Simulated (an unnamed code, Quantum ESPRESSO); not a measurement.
# K(110), 5 layers, one monolayer of Si on longbridge sites: vacuum level and surface dipole, part 3 of 7

Aim: the work function of each face of K(110), 5 layers, one monolayer of Si on longbridge sites, and how it moves with functional, pseudopotentials and boundary condition.

Quantum ESPRESSO 7.5; plane-wave DFT, PBE, GBRV ultrasoft pseudopotentials; geometry and cross-check by the unnamed code with PAW datasets.

So far. Step 3 (SCF with pw.x): The run needed 42 iterations to bring the estimated error under 1e-07 Ry; the largest force on any atom, held or free, is 0.01 eV/Å. Step 4 (Electrostatic potential): The vacuum is flat to 3.3 meV/Å, so its level is well defined. Inside the slab the curve depends on the local part of the pseudopotentials; only the vacuum level has a meaning of its own.

**5. Macroscopic average**

average.x takes the planar mean and smooths it over a window of one repeat.

File avg.in:

```
1
pot.dat
1.0
366
3
6.9885255627
```

Started as:

```console
> OMP_NUM_THREADS=1 average.x < avg.in > avg.out
```

What it wrote:

```text
[banner, memory and clock lines left out]
Program AVERAGE v.7.5 starts

          URL

     Reading header from file  pot.dat
     Reading data from file  pot.dat
     Output written to file avg.dat

[...]
```

Numbers from this step:

- average.x's running mean inside the slab, on the run's own zero: -1.600 eV
- mean potential by an exact Fourier window inside the slab, on the run's own zero: -1.600 eV

Electrostatic potential energy of an electron, with the sawtooth; zero at the Fermi level; window 3.6982 Å. Table of potential energy by z:

```
z (Å)  planar mean (eV)  running mean (eV)
    0              2.99               3.38
    1              2.38               2.72
    2              2.38               2.38
    3              2.37               2.37
    4              2.36               2.33
    5              2.30               2.16
    6              2.03               1.41
    7             0.970             -0.863
    8             -5.88              -1.35
    9             -1.07              -1.31
   10              1.77              -1.24
   11             0.496              -1.24
   12             -7.84              -1.24
   13             0.557              -1.23
   14              1.77              -1.22
   15             -1.11              -1.23
   16             -5.69              -1.23
   17              1.33              -1.17
   18              1.58              -1.15
   19             -3.91              -1.27
   20             -2.60              -1.31
   21              1.48              -1.30
   22              1.10             -0.868
   23             -6.60              -1.43
   24             0.208              -1.94
   25             -2.95              0.103
   26              3.57               1.92
   27              4.72               3.84
   28              4.82               4.73
   29              4.82               4.82
   30              4.82               4.82
   31              4.82               4.82
   32              4.82               4.54
   33              4.42               3.90
```

Where the running mean is not flat inside, average.x's window, rounded to the grid, doesn't match the spacings there.

**6. Density by pp.x**

The density shows how far the electrons spill into the vacuum.

File rho.in:

```
&inputpp
  prefix = 'scf'
  outdir = './out'
  filplot = 'rho.dat'
  plot_num = 0
/
```

Started as:

```console
> OMP_NUM_THREADS=1 mpirun -n 4 pp.x -in rho.in > rho.out
```

What it wrote:

```text
[banner, memory and clock lines left out]
Program POST-PROC v.7.5 starts

          URL

     ./out/scf.save/

     IMPORTANT: XC functional enforced from input :
     Exchange-correlation= PBE
                           (   1   4   3   4   0   0   0)
     Any further DFT definition will be discarded
     Please, verify this is what you really want

     negative rho (up, down):  3.532E-04 0.000E+00

     Adding external electric field

     Computed dipole along edir(3) :
        Dipole               -0.4945 Ry au,         -1.2569 Debye
        Dipole field         -0.0014 Ry au,

        Potential amp.        0.1727 Ry
        Total length         61.3045 bohr

     Calling punch_plot, plot_num =   0
     Writing data to file  rho.dat
     Message from routine chdens:
     namelist plot not found or invalid, exiting
```

Numbers from this step:

| Quantity | Value |
| --- | --- |
| electrons by integration | 49.00 e |

The valence density, planar mean oscillates, so the rows of the table below give means over windows of 3.7 Å about each position, cut where the curve ends. Its maxima inside the range that stand out by 2 % of the span (Å: e/Å³): 8.3: 0.351, 12.0: 0.350, 15.7: 0.350, 19.5: 0.351, 23.1: 0.359, 24.9: 0.115. Its minima: 10.2: 0.0171, 13.8: 0.0172, 17.5: 0.0167, 21.2: 0.0142, 24.5: 0.104.

Mean over planes. Table of valence density, planar mean by z; means over each step:

```
z (Å)  valence density, planar mean (e/Å³)
 1.85                               2.2e-5
 5.55                              0.00640
 9.25                                0.126
12.95                                0.126
16.65                                0.125
20.35                                0.126
24.05                                0.169
27.75                              0.00576
31.45                               6.9e-7
```

Valence density in the ca plane at fractional y = 0.500, with atoms of K and Si within 0.2 Å of it. It is the smooth field of the valence electrons, not physical close to the nuclei.

Ten steps, logarithmic in the rise over the least value, from '0' (0.0 e/Å³) to '9' (3.2 e/Å³), each cell a mean:
```
00000000010000000000111111110000000000000000
00000001111110000001112222211000000000000000
00000011233321000011122334321100000000000000
00000012577642100011123455442100000000000000
00000124799963100011234544543210000000000000
00000125899974110111234557454210000000000000
00000125899974110111234545453210000000000000
00000113689852100011234555543100000000000000
00000012345421000011123444432100000000000000
00000001122211000001112233221000000000000000
00000000111100000000111122110000000000000000
00000000000000000000111111100000000000000000
```
Columns run along c (16.0 Å, from fractional 0.47 to 0.95 of the cell), rows up along a (4.5 Å). Atoms in or near the plane, at fractional coordinates: K at (0.58, 0.50), Si at (0.74, 0.50).

The density integrates to 49.000 electrons, as the 49 of the input ask.

**7. Projections on atomic orbitals**

Projections on atomic orbitals tell which layers and orbitals hold the states near the zero of energy.

File pdos.in:

```
&projwfc
  prefix = 'scf'
  outdir = './out'
  filpdos = 'pdos'
  Emin = -8.371
  Emax = 3.629
  DeltaE = 0.1
  ngauss = 0
  degauss = 0.01
/
```

Started as:

```console
> OMP_NUM_THREADS=1 mpirun -n 4 projwfc.x -in pdos.in > pdos.out
```

What it wrote:

```text
[banner, memory and clock lines left out]
Program PROJWFC v.7.5 starts

          URL

     ./out/scf.save/

     IMPORTANT: XC functional enforced from input :
     Exchange-correlation= PBE
                           (   1   4   3   4   0   0   0)
     Any further DFT definition will be discarded
     Please, verify this is what you really want

     negative rho (up, down):  3.532E-04 0.000E+00

     Adding external electric field

     Computed dipole along edir(3) :
        Dipole               -0.4945 Ry au,         -1.2569 Debye
        Dipole field         -0.0014 Ry au,

        Potential amp.        0.1727 Ry
        Total length         61.3045 bohr

     Gaussian broadening (read from input): ngauss,degauss=   0    0.010000

     Calling projwave ....
     one sub-group per band group will be used

     linear algebra parallelized on   4 procs

  Problem Sizes
  natomwfc =           44
  nx       =           22
  nbnd     =           30
  nkstot   =           20
  npwx     =         4829
  nkb      =          108

     Atomic states used for projection
     (read from pseudopotential files):

     state #   1: atom   1 (K  ), wfc  1 (l=0 m= 1)
     state #   2: atom   1 (K  ), wfc  2 (l=1 m= 1)
     state #   3: atom   1 (K  ), wfc  2 (l=1 m= 2)
     state #   4: atom   1 (K  ), wfc  2 (l=1 m= 3)
     state #   5: atom   1 (K  ), wfc  3 (l=0 m= 1)
     state #   6: atom   1 (K  ), wfc  4 (l=1 m= 1)
     state #   7: atom   1 (K  ), wfc  4 (l=1 m= 2)
     state #   8: atom   1 (K  ), wfc  4 (l=1 m= 3)
     state #   9: atom   2 (K  ), wfc  1 (l=0 m= 1)
     state #  10: atom   2 (K  ), wfc  2 (l=1 m= 1)
     state #  11: atom   2 (K  ), wfc  2 (l=1 m= 2)
     state #  12: atom   2 (K  ), wfc  2 (l=1 m= 3)
     state #  13: atom   2 (K  ), wfc  3 (l=0 m= 1)
     state #  14: atom   2 (K  ), wfc  4 (l=1 m= 1)
     state #  15: atom   2 (K  ), wfc  4 (l=1 m= 2)
     state #  16: atom   2 (K  ), wfc  4 (l=1 m= 3)
     state #  17: atom   3 (K  ), wfc  1 (l=0 m= 1)
     state #  18: atom   3 (K  ), wfc  2 (l=1 m= 1)
     state #  19: atom   3 (K  ), wfc  2 (l=1 m= 2)
     state #  20: atom   3 (K  ), wfc  2 (l=1 m= 3)
     state #  21: atom   3 (K  ), wfc  3 (l=0 m= 1)
     state #  22: atom   3 (K  ), wfc  4 (l=1 m= 1)
     state #  23: atom   3 (K  ), wfc  4 (l=1 m= 2)
     state #  24: atom   3 (K  ), wfc  4 (l=1 m= 3)
     state #  25: atom   4 (K  ), wfc  1 (l=0 m= 1)
     state #  26: atom   4 (K  ), wfc  2 (l=1 m= 1)
     state #  27: atom   4 (K  ), wfc  2 (l=1 m= 2)
     state #  28: atom   4 (K  ), wfc  2 (l=1 m= 3)
     state #  29: atom   4 (K  ), wfc  3 (l=0 m= 1)
     state #  30: atom   4 (K  ), wfc  4 (l=1 m= 1)
     state #  31: atom   4 (K  ), wfc  4 (l=1 m= 2)
     state #  32: atom   4 (K  ), wfc  4 (l=1 m= 3)
     state #  33: atom   5 (K  ), wfc  1 (l=0 m= 1)
     state #  34: atom   5 (K  ), wfc  2 (l=1 m= 1)
     state #  35: atom   5 (K  ), wfc  2 (l=1 m= 2)
     state #  36: atom   5 (K  ), wfc  2 (l=1 m= 3)
     state #  37: atom   5 (K  ), wfc  3 (l=0 m= 1)
     state #  38: atom   5 (K  ), wfc  4 (l=1 m= 1)
     state #  39: atom   5 (K  ), wfc  4 (l=1 m= 2)
     state #  40: atom   5 (K  ), wfc  4 (l=1 m= 3)
     state #  41: atom   6 (Si ), wfc  1 (l=0 m= 1)
     state #  42: atom   6 (Si ), wfc  2 (l=1 m= 1)
     state #  43: atom   6 (Si ), wfc  2 (l=1 m= 2)
     state #  44: atom   6 (Si ), wfc  2 (l=1 m= 3)

[... projections of each state ...]
Lowdin Charges:

     Atom #   1: total charge =   8.9716, s =  2.4862,
     Atom #   1: total charge =   8.9716, p =  6.4853, pz=  2.0933, px=  2.1951, py=  2.1969,
     Atom #   2: total charge =   9.0046, s =  2.4056,
     Atom #   2: total charge =   9.0046, p =  6.5990, pz=  2.2136, px=  2.1908, py=  2.1946,
     Atom #   3: total charge =   8.9921, s =  2.4033,
     Atom #   3: total charge =   8.9921, p =  6.5888, pz=  2.2040, px=  2.1930, py=  2.1918,
     Atom #   4: total charge =   8.9612, s =  2.4181,
     Atom #   4: total charge =   8.9612, p =  6.5431, pz=  2.1782, px=  2.1782, py=  2.1866,
     Atom #   5: total charge =   9.0641, s =  2.3271,
     Atom #   5: total charge =   9.0641, p =  6.7370, pz=  2.2539, px=  2.2340, py=  2.2491,
     Atom #   6: total charge =   3.9183, s =  1.6606,
     Atom #   6: total charge =   3.9183, p =  2.2577, pz=  0.7503, px=  0.7406, py=  0.7668,
     Spilling Parameter:   0.0018
```

This step gave:

| Property | Result |
| --- | --- |
| spilling of the projection | 0.0018 |

Projected DOS an atom over height of the atomic layer and energy from the Fermi level. Columns are the atomic layers from the bottom up.

Ten even steps from '_' (0.00 states/eV) to '@' (2.95 states/eV), each cell a mean:
```
--::----__##
--::::::..@@
::::::::..@@
::......::##
......::..--
........____
__....______
____________
____________
____________
____________
____________
____________
____________
____________
____________
____________
________..%%
________..==
____________
____________
____________
```
Columns: height of the atomic layer (Å) from 8.3 to 24.9 (not evenly spaced); rows upwards: energy from the Fermi level (eV) from -8.00 to 0.800.

The atomic orbitals miss 0.2 % of the occupied states; for empty states the projections can miss much more.

**8. Ground state, with startingpot = atomic**

A first try, with the settings that serve most slabs.

File esm.try.in:

```
&control
  prefix = 'esm'
  outdir = './out'
  pseudo_dir = './pseudo'
  calculation = 'scf'
  tprnfor = .true.
/
&system
  ibrav = 0
  nat = 6
  ntyp = 2
  ecutwfc = 40
  ecutrho = 200
  occupations = 'smearing'
  smearing = 'mv'
  degauss = 0.02
  assume_isolated = 'esm'
  esm_bc = 'bc1'
/
&electrons
  conv_thr = 1e-07
  mixing_beta = 0.4
  electron_maxstep = 120
  mixing_mode = 'local-TF'
/
ATOMIC_SPECIES
  K   39.0983  k_pbe_v1.4.uspp.F.UPF
  Si  28.0850  si_pbe_v1.uspp.F.UPF
CELL_PARAMETERS angstrom
  3.69816846560000 -2.61500000000000 0.00000000000000
  3.69816846560000 2.61500000000000 0.00000000000000
  0.00000000000000 0.00000000000000 33.79267386240000
ATOMIC_POSITIONS crystal
  K   0.000000000000 0.000000000000 -0.245341116719
  K   0.500000000000 0.500000000000 -0.135904128019
  K   0.000000000000 0.000000000000 -0.026467139419
  K   0.500000000000 0.500000000000 0.084379512886
  K   -0.000000000000 -0.000000000000 0.191032798615
  Si  0.500000000000 0.500000000000 0.245341116719
K_POINTS automatic
  6 6 1 0 0 0
```

Started as:

```console
> OMP_NUM_THREADS=1 mpirun -n 4 pw.x -nk 2 -in esm.try.in > esm.try.out
```

What it wrote:

```text
[banner, memory and clock lines left out]
Program PWSCF v.7.5 starts

          URL

     Message from routine setup:
     using ibrav=0 with symmetry is DISCOURAGED, use correct ibrav instead

     bravais-lattice index     =            0
     lattice parameter (alat)  =       8.5592  a.u.
     unit-cell volume          =    4410.7002 (a.u.)^3
     number of atoms/cell      =            6
     number of atomic types    =            2
     number of electrons       =        49.00
     number of Kohn-Sham states=           30
     kinetic-energy cutoff     =      40.0000  Ry
     charge density cutoff     =     200.0000  Ry
     scf convergence threshold =      1.0E-07
     mixing beta               =       0.4000
     number of iterations used =            8  local-TF  mixing
     Exchange-correlation= SLA  PW   PBE  PBE
                           (   1   4   3   4   0   0   0)

     Effective Screening Medium Method
     Boundary Conditions: Vacuum-Slab-Vacuum
     total charge in unit cell        =   0.0000
     grid points for fit at edges     =        4

     celldm(1)=   8.559161  celldm(2)=   0.000000  celldm(3)=   0.000000
     celldm(4)=   0.000000  celldm(5)=   0.000000  celldm(6)=   0.000000

     crystal axes: (cart. coord. in units of alat)
               a(1) = (   0.816497  -0.577350   0.000000 )
               a(2) = (   0.816497   0.577350   0.000000 )
               a(3) = (   0.000000   0.000000   7.460883 )

     reciprocal axes: (cart. coord. in units 2 pi/alat)
               b(1) = (  0.612372 -0.866025  0.000000 )
               b(2) = (  0.612372  0.866025 -0.000000 )
               b(3) = ( -0.000000  0.000000  0.134032 )

     PseudoPot. # 1 for K  read from file:
     ./pseudo/k_pbe_v1.4.uspp.F.UPF
     Pseudo is Ultrasoft + core correction, Zval =  9.0
     Generated by new atomic code, or converted to UPF format
     Using radial grid of  841 points,  6 beta functions with:
                l(1) =   0
                l(2) =   0
                l(3) =   1
                l(4) =   1
                l(5) =   2
                l(6) =   2
     Q(r) pseudized with  6 coefficients,  rinner =    1.500   1.500   1.500
                                                       1.500   1.500

     PseudoPot. # 2 for Si read from file:
     ./pseudo/si_pbe_v1.uspp.F.UPF
     Pseudo is Ultrasoft + core correction, Zval =  4.0
     Generated by new atomic code, or converted to UPF format
     Using radial grid of  899 points,  6 beta functions with:
                l(1) =   0
                l(2) =   0
                l(3) =   1
                l(4) =   1
                l(5) =   2
                l(6) =   2
     Q(r) pseudized with  8 coefficients,  rinner =    0.900   0.900   0.900
                                                       0.900   0.900

     atomic species   valence    mass     pseudopotential
[...]
Davidson diagonalization with overlap
     c_bands:  5 eigenvalues not converged
     c_bands:  3 eigenvalues not converged
     c_bands:  3 eigenvalues not converged
     c_bands:  4 eigenvalues not converged
     c_bands:  2 eigenvalues not converged
     c_bands:  4 eigenvalues not converged
     ethr =  5.40E-04,  avg # of iterations = 19.7

     negative rho (up, down):  9.121E-06 0.000E+00

     total energy              =    -296.33483628 Ry
     estimated scf accuracy    <      28.31808029 Ry

     iteration # 13     ecut=    40.00 Ry     beta= 0.40
     Davidson diagonalization with overlap
     c_bands:  2 eigenvalues not converged
     c_bands:  5 eigenvalues not converged
     ethr =  5.40E-04,  avg # of iterations =  5.2

     negative rho (up, down):  2.307E-07 0.000E+00

     total energy              =    -297.37855728 Ry
     estimated scf accuracy    <      27.22339960 Ry

     iteration # 14     ecut=    40.00 Ry     beta= 0.40
     Davidson diagonalization with overlap
     c_bands:  3 eigenvalues not converged
     c_bands:  3 eigenvalues not converged
     ethr =  5.40E-04,  avg # of iterations =  5.5

     negative rho (up, down):  1.411E-05 0.000E+00

     total energy              =    -297.27123149 Ry
     estimated scf accuracy    <      29.62666063 Ry

     iteration # 15     ecut=    40.00 Ry     beta= 0.40
     Davidson diagonalization with overlap
     c_bands:  4 eigenvalues not converged
     ethr =  5.40E-04,  avg # of iterations =  2.6

     negative rho (up, down):  2.397E-06 0.000E+00

     total energy              =    -297.84482245 Ry
     estimated scf accuracy    <      29.44481039 Ry

     iteration # 16     ecut=    40.00 Ry     beta= 0.40
     Davidson diagonalization with overlap
     c_bands:  2 eigenvalues not converged
     c_bands:  4 eigenvalues not converged
     ethr =  5.40E-04,  avg # of iterations =  4.1

     negative rho (up, down):  5.701E-07 0.000E+00

     total energy              =    -298.53685332 Ry
     estimated scf accuracy    <      30.54255764 Ry

     iteration # 17     ecut=    40.00 Ry     beta= 0.40
     Davidson diagonalization with overlap
     c_bands:  2 eigenvalues not converged
     c_bands:  1 eigenvalues not converged
     c_bands:  2 eigenvalues not converged
     ethr =  5.40E-04,  avg # of iterations =  8.2

     negative rho (up, down):  2.392E-08 0.000E+00

     total energy              =    -298.60344205 Ry
     estimated scf accuracy    <      31.62212098 Ry

     iteration # 18     ecut=    40.00 Ry     beta= 0.40
     Davidson diagonalization with overlap
     ethr =  5.40E-04,  avg # of iterations =  1.2

     negative rho (up, down):  1.083E-02 0.000E+00

     total energy              =    -297.97142548 Ry
     estimated scf accuracy    <      31.74139486 Ry

     iteration # 19     ecut=    40.00 Ry     beta= 0.40
     Davidson diagonalization with overlap
     ethr =  5.40E-04,  avg # of iterations =  1.4

     negative rho (up, down):  3.795E+00 0.000E+00

     total energy              =    -339.67053528 Ry
     estimated scf accuracy    <      30.63921965 Ry

     iteration # 20     ecut=    40.00 Ry     beta= 0.40
     Davidson diagonalization with overlap

 %%%%%%%%%%%%%%%%%%%%%%%%%%%%%%%%%%%%%%%%%%%%%%%%%%%%%%%%%%%%%%%%%%%%%%%%%%%%%%
     Error in routine c_bands (1):
     too many bands are not converged
 %%%%%%%%%%%%%%%%%%%%%%%%%%%%%%%%%%%%%%%%%%%%%%%%%%%%%%%%%%%%%%%%%%%%%%%%%%%%%%

     stopping ...
[the rest left out]
```

This try failed: “c_bands (1): too many bands are not converged”.

The message: “c_bands (1): too many bands are not converged”. The message is a late symptom: the SCF loop had diverged, with an estimated accuracy of 30.6 Ry in its last cycle.

(Continued in part 4 of 7.)

[Logs are printed without paths, hosts, clocks, repeated set-up lines and the standing remarks that a program may print on its own settings, such as how far it seeks lower states.]

[Hosts, paths, dates, database ids (printed as entryN), source tags and the programs' standing remarks are cut or masked in the printed files.]

[Maps of the electrostatic potential energy from the unnamed code leave out the sawtooth potential of an applied field or a dipole correction, so their vacuum need not be flat; planar profiles and work functions include it.]
